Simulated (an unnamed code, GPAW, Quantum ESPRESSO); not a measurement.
# Simulated XPS, UPS and emission spectra of ZnCu2SnS4, part 5 of 9

Wanted: projected DOS of ZnCu2SnS4, weighted into photoemission and X-ray emission spectra, at several levels of theory. Spin–orbit coupling is left out of the bands throughout.

unnamed code, Quantum ESPRESSO 7.5 and GPAW 26.7.0; DFT, LDA, plane-wave PAW, default files, scalar-relativistic (the session's first sound run).

So far, gap on the k-mesh (eV): step 2 (self-consistent run, DOS and bands, LDA) 0.182; step 3 (with a Hubbard U, LDA+U) 0.791; step 4 (with PBEsol) 0.229; step 5 (Quantum ESPRESSO: self-consistent run) 0.181.

## 6. Quantum ESPRESSO: denser mesh

Level of this step: DFT, LDA, plane waves, ultrasoft GBRV pseudopotentials, scalar-relativistic (Quantum ESPRESSO).

The levels for the density of states are solved on the fixed potential, without another SCF cycle.

The input, nscf.in:

```
&control
  calculation = 'nscf'
  prefix = 'pes'
  outdir = './tmp'
  pseudo_dir = './pp'
  verbosity = 'high'
/
&system
  ibrav = 0
  nat = 8
  ntyp = 4
  ecutwfc = 40.0
  ecutrho = 200.0
  occupations = 'smearing'
  nbnd = 68
  smearing = 'fd'
  degauss = 0.00147
/
&electrons
  conv_thr = 8e-09
  mixing_beta = 0.5
  electron_maxstep = 120
  diago_full_acc = .true.
/
ATOMIC_SPECIES
Sn 118.7100 sn_lda_v1.4.uspp.F.UPF
Zn 65.3800 zn_lda_v1.uspp.F.UPF
Cu 63.5460 cu_lda_v1.2.uspp.F.UPF
S 32.0600 s_lda_v1.4.uspp.F.UPF
CELL_PARAMETERS angstrom
 -2.717100000 2.717100000 5.424800000
 2.717100000 -2.717100000 5.424800000
 2.717100000 2.717100000 -5.424800000
ATOMIC_POSITIONS crystal
Sn 0.500000000 0.500000000 0.000000000
Zn 0.250000000 0.750000000 0.500000000
Cu 0.750000000 0.250000000 0.500000000
Cu 0.000000000 0.000000000 0.000000000
S 0.627990000 0.628390000 0.512800000
S 0.884810000 0.372010000 0.000400000
S 0.115590000 0.115190000 0.487200000
S 0.371610000 0.884410000 0.999600000
K_POINTS automatic
10 10 10 0 0 0
```

Launch:

```sh
> OMP_NUM_THREADS=1 mpirun -n 4 pw.x -nk 4 -in nscf.in > nscf.out
```

Output:

```text
[banner, memory and clock lines left out]
Program PWSCF v.7.5 starts

          URL

     Atomic positions and unit cell read from directory:
     ./tmp/pes.save/

     Message from routine setup:
     using ibrav=0 with symmetry is DISCOURAGED, use correct ibrav instead

     G-vector sticks info

     bravais-lattice index     =            0
     lattice parameter (alat)  =      12.5626  a.u.
     unit-cell volume          =    1081.0644 (a.u.)^3
     number of atoms/cell      =            8
     number of atomic types    =            4
     number of electrons       =        96.00
     number of Kohn-Sham states=           68
     kinetic-energy cutoff     =      40.0000  Ry
     charge density cutoff     =     200.0000  Ry
     Exchange-correlation=  SLA  PZ   NOGX NOGC
                           (   1   1   0   0   0   0   0)

     celldm(1)=  12.562589  celldm(2)=   0.000000  celldm(3)=   0.000000
     celldm(4)=   0.000000  celldm(5)=   0.000000  celldm(6)=   0.000000

     crystal axes: (cart. coord. in units of alat)
               a(1) = (  -0.408719   0.408719   0.816025 )
               a(2) = (   0.408719  -0.408719   0.816025 )
               a(3) = (   0.408719   0.408719  -0.816025 )

     reciprocal axes: (cart. coord. in units 2 pi/alat)
               b(1) = (  0.000000  1.223333  0.612726 )
               b(2) = (  1.223333  0.000000  0.612726 )
               b(3) = (  1.223333  1.223333  0.000000 )

     PseudoPot. # 1 for Sn read from file:
     ./pp/sn_lda_v1.4.uspp.F.UPF
     Pseudo is Ultrasoft + core correction, Zval = 14.0
     Generated by new atomic code, or converted to UPF format
     Using radial grid of  891 points,  6 beta functions with:
                l(1) =   0
                l(2) =   0
                l(3) =   1
                l(4) =   1
                l(5) =   2
                l(6) =   2
     Q(r) pseudized with  8 coefficients,  rinner =    1.350   1.350   1.350
                                                       1.350   1.350

     PseudoPot. # 2 for Zn read from file:
     ./pp/zn_lda_v1.uspp.F.UPF
     Pseudo is Ultrasoft, Zval = 20.0
     Generated by new atomic code, or converted to UPF format
     Using radial grid of  943 points,  6 beta functions with:
                l(1) =   0
                l(2) =   0
                l(3) =   1
                l(4) =   1
                l(5) =   2
                l(6) =   2
     Q(r) pseudized with  8 coefficients,  rinner =    1.100   1.100   1.100
                                                       1.100   1.100

     PseudoPot. # 3 for Cu read from file:
     ./pp/cu_lda_v1.2.uspp.F.UPF
     Pseudo is Ultrasoft + core correction, Zval = 19.0
     Generated by new atomic code, or converted to UPF format
     Using radial grid of  867 points,  6 beta functions with:
                l(1) =   0
                l(2) =   0
                l(3) =   1
                l(4) =   1
                l(5) =   2
                l(6) =   2
     Q(r) pseudized with  8 coefficients,  rinner =    1.150   1.150   1.150
                                                       1.150   1.150

     PseudoPot. # 4 for S  read from file:
     ./pp/s_lda_v1.4.uspp.F.UPF
     Pseudo is Ultrasoft + core correction, Zval =  6.0
     Generated by new atomic code, or converted to UPF format
     Using radial grid of  907 points,  6 beta functions with:
                l(1) =   0
                l(2) =   0
                l(3) =   1
                l(4) =   1
                l(5) =   2
                l(6) =   2
     Q(r) pseudized with  8 coefficients,  rinner =    1.300   1.300   1.300
                                                       1.300   1.300

     atomic species   valence    mass     pseudopotential
     Sn               14.00   118.71000     Sn( 1.00)
     Zn               20.00    65.38000     Zn( 1.00)
     Cu               19.00    63.54600     Cu( 1.00)
     S                 6.00    32.06000     S ( 1.00)

      4 Sym. Ops. (no inversion) found

                                    s                        frac. trans.

      isym =  1     identity

 cryst.   s( 1) = (     1          0          0      )
                  (     0          1          0      )
                  (     0          0          1      )

 cart.    s( 1) = (  1.0000000 -0.0000000 -0.0000000 )
                  ( -0.0000000  1.0000000  0.0000000 )
                  ( -0.0000000 -0.0000000  1.0000000 )

      isym =  2     180 deg rotation - cart. axis [0,0,1]

 cryst.   s( 2) = (     0          1          0      )
                  (     1          0          0      )
                  (    -1         -1         -1      )

 cart.    s( 2) = ( -1.0000000  0.0000000 -0.0000000 )
                  (  0.0000000 -1.0000000  0.0000000 )
                  (  0.0000000  0.0000000  1.0000000 )

      isym =  3     inv.  90 deg rotation - cart. axis [0,0,-1]

 cryst.   s( 3) = (    -1         -1         -1      )
                  (     0          0          1      )
                  (     1          0          0      )

 cart.    s( 3) = ( -0.0000000 -1.0000000  0.0000000 )
                  (  1.0000000  0.0000000 -0.0000000 )
                  ( -0.0000000  0.0000000 -1.0000000 )

      isym =  4     inv.  90 deg rotation - cart. axis [0,0,1]

 cryst.   s( 4) = (     0          0          1      )
                  (    -1         -1         -1      )
                  (     0          1          0      )

 cart.    s( 4) = (  0.0000000  1.0000000  0.0000000 )
                  ( -1.0000000 -0.0000000 -0.0000000 )
                  (  0.0000000 -0.0000000 -1.0000000 )

   Cartesian axes

     site n.     atom                  positions (alat units)
         1        Sn     tau(   1) = (   0.0000000   0.0000000   0.8160250  )
         2        Zn     tau(   2) = (   0.4087195   0.0000000   0.4080125  )
         3        Cu     tau(   3) = (   0.0000000   0.4087195   0.4080125  )
         4        Cu     tau(   4) = (   0.0000000   0.0000000   0.0000000  )
         5        S      tau(   5) = (   0.2097548   0.2094279   0.6067799  )
         6        S      tau(   6) = (  -0.2094279   0.2097548   1.0252701  )
         7        S      tau(   7) = (   0.1989646   0.1992916  -0.2092451  )
         8        S      tau(   8) = (   0.6181474   0.1989646   0.2092451  )

   Crystallographic axes

     site n.     atom                  positions (cryst. coord.)
         1        Sn     tau(   1) = (  0.5000000  0.5000000  0.0000000  )
         2        Zn     tau(   2) = (  0.2500000  0.7500000  0.5000000  )
         3        Cu     tau(   3) = (  0.7500000  0.2500000  0.5000000  )
         4        Cu     tau(   4) = (  0.0000000  0.0000000  0.0000000  )
[...]
-117.3088-102.9167-102.8860 -71.9459 -71.9459 -71.9324 -60.8236 -60.7581
[...]
16.9131  17.1296  17.5524  17.6381

     occupation numbers
[...]
0.0000   0.0000   0.0000   0.0000

          k = 0.3670 0.3670 0.0000 (  4619 PWs)   bands (ev):

  -117.3088-102.9167-102.8860 -71.9459 -71.9459 -71.9324 -60.8236 -60.7581
[...]
16.6603  16.9482  17.6534  18.2267

     occupation numbers
[...]
0.0000   0.0000   0.0000   0.0000

          k = 0.4893 0.4893 0.0000 (  4620 PWs)   bands (ev):

  -117.3088-102.9167-102.8860 -71.9459 -71.9459 -71.9324 -60.8236 -60.7581
[...]
16.6315  17.6252  17.8176  18.4129

     occupation numbers
[...]
0.0000   0.0000   0.0000   0.0000

          k =-0.6117-0.6117 0.0000 (  4642 PWs)   bands (ev):

  -117.3088-102.9167-102.8860 -71.9459 -71.9459 -71.9324 -60.8236 -60.7581
[...]
16.9484  16.9886  18.4282  18.6409

     occupation numbers
[...]
0.0000   0.0000   0.0000   0.0000

          k = 0.1223 0.0000 0.0613 (  4629 PWs)   bands (ev):

  -117.3088-102.9167-102.8860 -71.9459 -71.9459 -71.9323 -60.8236 -60.7581
[...]
17.9614  18.0493  18.2858  18.4218

     occupation numbers
[...]
0.0000   0.0000   0.0000   0.0000

          k = 0.2447 0.1223 0.0613 (  4635 PWs)   bands (ev):

  -117.3088-102.9167-102.8860 -71.9459 -71.9459 -71.9323 -60.8236 -60.7581
[...]
17.1026  17.3215  17.7459  18.0970

     occupation numbers
[...]
0.0000   0.0000   0.0000   0.0000

          k = 0.3670 0.2447 0.0613 (  4614 PWs)   bands (ev):

  -117.3088-102.9167-102.8860 -71.9459 -71.9459 -71.9324 -60.8236 -60.7581
[...]
occupation numbers
[...]
k = 0.4893 0.3670 0.0613 (  4620 PWs)   bands (ev):

  -117.3088-102.9167-102.8860 -71.9459 -71.9459 -71.9324 -60.8236 -60.7581
[...]
occupation numbers
[...]
k = 0.6117 0.4893 0.0613 (  4628 PWs)   bands (ev):

  -117.3088-102.9167-102.8860 -71.9459 -71.9459 -71.9324 -60.8236 -60.7581
[...]
occupation numbers
[...]
k = 0.2447 0.0000 0.1225 (  4622 PWs)   bands (ev):

  -117.3088-102.9167-102.8860 -71.9459 -71.9459 -71.9323 -60.8236 -60.7581
[...]
occupation numbers
[...]
k = 0.3670 0.1223 0.1225 (  4617 PWs)   bands (ev):

  -117.3088-102.9167-102.8860 -71.9459 -71.9459 -71.9324 -60.8236 -60.7581
[...]
occupation numbers
[...]
k = 0.4893 0.2447 0.1225 (  4627 PWs)   bands (ev):

  -117.3088-102.9167-102.8860 -71.9459 -71.9459 -71.9324 -60.8236 -60.7581
[...]
occupation numbers
[...]
k = 0.6117 0.3670 0.1225 (  4614 PWs)   bands (ev):

  -117.3088-102.9167-102.8860 -71.9459 -71.9459 -71.9324 -60.8236 -60.7581
[...]
occupation numbers
[...]
k = 0.7340 0.4893 0.1225 (  4619 PWs)   bands (ev):

  -117.3088-102.9167-102.8860 -71.9459 -71.9459 -71.9324 -60.8236 -60.7581
[...]
occupation numbers
[...]
k = 0.1223-0.1223 0.1225 (  4653 PWs)   bands (ev):

[...]
k = 0.3670 0.0000 0.1838 (  4618 PWs)   bands (ev):

[...]
k = 0.1223-0.2447 0.1838 (  4637 PWs)   bands (ev):

[...]
k = 0.1223-0.3670 0.2451 (  4619 PWs)   bands (ev):

[...]
k = 0.2447-0.2447 0.2451 (  4625 PWs)   bands (ev):

[...]
k =-0.6117-0.0000-0.3064 (  4632 PWs)   bands (ev):

[...]
k =-0.4893 0.1223-0.3064 (  4616 PWs)   bands (ev):

[...]
k =-0.3670 0.2447-0.3064 (  4614 PWs)   bands (ev):

[...]
k = 0.0000-0.1223 0.1838 (  4641 PWs)   bands (ev):

[...]
k = 0.4893 0.2447 0.2451 (  4609 PWs)   bands (ev):

[...]
k = 0.6117 0.3670 0.2451 (  4620 PWs)   bands (ev):

[...]
k = 0.7340 0.4893 0.2451 (  4612 PWs)   bands (ev):

[...]
k =-0.0000-0.2447 0.2451 (  4637 PWs)   bands (ev):

[...]
k = 0.1223-0.1223 0.2451 (  4632 PWs)   bands (ev):

[...]
k = 0.6117 0.2447 0.3064 (  4618 PWs)   bands (ev):

[...]
k = 0.7340 0.3670 0.3064 (  4607 PWs)   bands (ev):

[...]
0
[... cut ...]
1847   4.4871   4.6582   4.6582   5.6811   5.9367
[...]
k = 0.6117 0.4893 0.3064 (  4608 PWs)   bands (ev):

[...]
k =-0.0000-0.1223 0.3064 (  4643 PWs)   bands (ev):

[...]
k = 0.0000-0.2447 0.3676 (  4625 PWs)   bands (ev):

[...]
k = 0.1223-0.1223 0.3676 (  4625 PWs)   bands (ev):

[...]
k =-1.2233-0.3670-0.1838 (  4617 PWs)   bands (ev):

[...]
k =-1.1010-0.2447-0.1838 (  4618 PWs)   bands (ev):

[...]
k = 0.0000 0.7340-0.1225 (  4612 PWs)   bands (ev):

  -117.3088-102.9167-102.8860 -71.9459 -71.9459 -71.9324 -60.8236 -60.7581
[...]
occupation numbers
[...]
k =-1.1010-0.3670-0.1225 (  4610 PWs)   bands (ev):

  -117.3088-102.9167-102.8860 -71.9459 -71.9459 -71.9324 -60.8236 -60.7581
[...]
occupation numbers
[...]
k =-0.9787-0.2447-0.1225 (  4625 PWs)   bands (ev):

  -117.3088-102.9167-102.8860 -71.9459 -71.9459 -71.9324 -60.8236 -60.7581
[...]
occupation numbers
[...]
k =-0.0000 0.6117-0.0613 (  4614 PWs)   bands (ev):

  -117.3088-102.9167-102.8860 -71.9459 -71.9459 -71.9324 -60.8236 -60.7581
[...]
occupation numbers
[...]
0.0000   0.0000   0.0000   0.0000

          k = 0.1223 0.7340-0.0613 (  4615 PWs)   bands (ev):

  -117.3088-102.9167-102.8860 -71.9459 -71.9459 -71.9324 -60.8236 -60.7581
[...]
16.4720  16.7862  17.2127  18.3899

     occupation numbers
[...]
0.0000   0.0000   0.0000   0.0000

          k =-0.9787-0.3670-0.0613 (  4618 PWs)   bands (ev):

  -117.3088-102.9167-102.8860 -71.9459 -71.9459 -71.9324 -60.8236 -60.7581
[...]
17.1220  17.2531  17.5058  17.9126

     occupation numbers
[...]
0.0000   0.0000   0.0000   0.0000

          k = 0.0000 0.4893 0.0000 (  4630 PWs)   bands (ev):

  -117.3088-102.9167-102.8860 -71.9459 -71.9459 -71.9324 -60.8236 -60.7581
[...]
15.6682  17.1312  17.3072  18.3308

     occupation numbers
[...]
0.0000   0.0000   0.0000   0.0000

          k = 0.1223 0.6117 0.0000 (  4605 PWs)   bands (ev):

  -117.3088-102.9167-102.8860 -71.9459 -71.9459 -71.9324 -60.8236 -60.7581
[...]
9.4819  10.6605  11.0117  11.7877  12.0910  12.6704  12.9688  13.2355
    13.7692  13.9734  14.3375  14.4725  14.5396  14.9125  15.1661  15.4684
    15.9377  16.9996  17.3694  18.4497

     occupation numbers
     1.0000   1.0000   1.0000   1.0000   1.0000   1.0000   1.0000   1.0000
     1.0000   1.0000   1.0000   1.0000   1.0000   1.0000   1.0000   1.0000
     1.0000   1.0000   1.0000   1.0000   1.0000   1.0000   1.0000   1.0000
     1.0000   1.0000   1.0000   1.0000   1.0000   1.0000   1.0000   1.0000
     1.0000   1.0000   1.0000   1.0000   1.0000   1.0000   1.0000   1.0000
     1.0000   1.0000   1.0000   1.0000   1.0000   1.0000   1.0000   1.0000
     0.0000   0.0000   0.0000   0.0000   0.0000   0.0000
```

This step gave:

```yaml
fermi_energy: 7.957 eV
```

(Continued in part 6 of 9.)

[Logs are printed without paths, hosts, clocks, repeated set-up lines and the standing remarks that a program may print on its own settings, such as how far it seeks lower states.]

[Hosts, paths, dates, database ids (printed as entryN), source tags and the programs' standing remarks are cut or masked in the printed files.]

[Maps of the electrostatic potential energy from the unnamed code leave out the sawtooth potential of an applied field or a dipole correction, so their vacuum need not be flat; work functions include it.]

[Peak lists hold at most the 14 tallest peaks of each spectrum; further lines can be left out.]
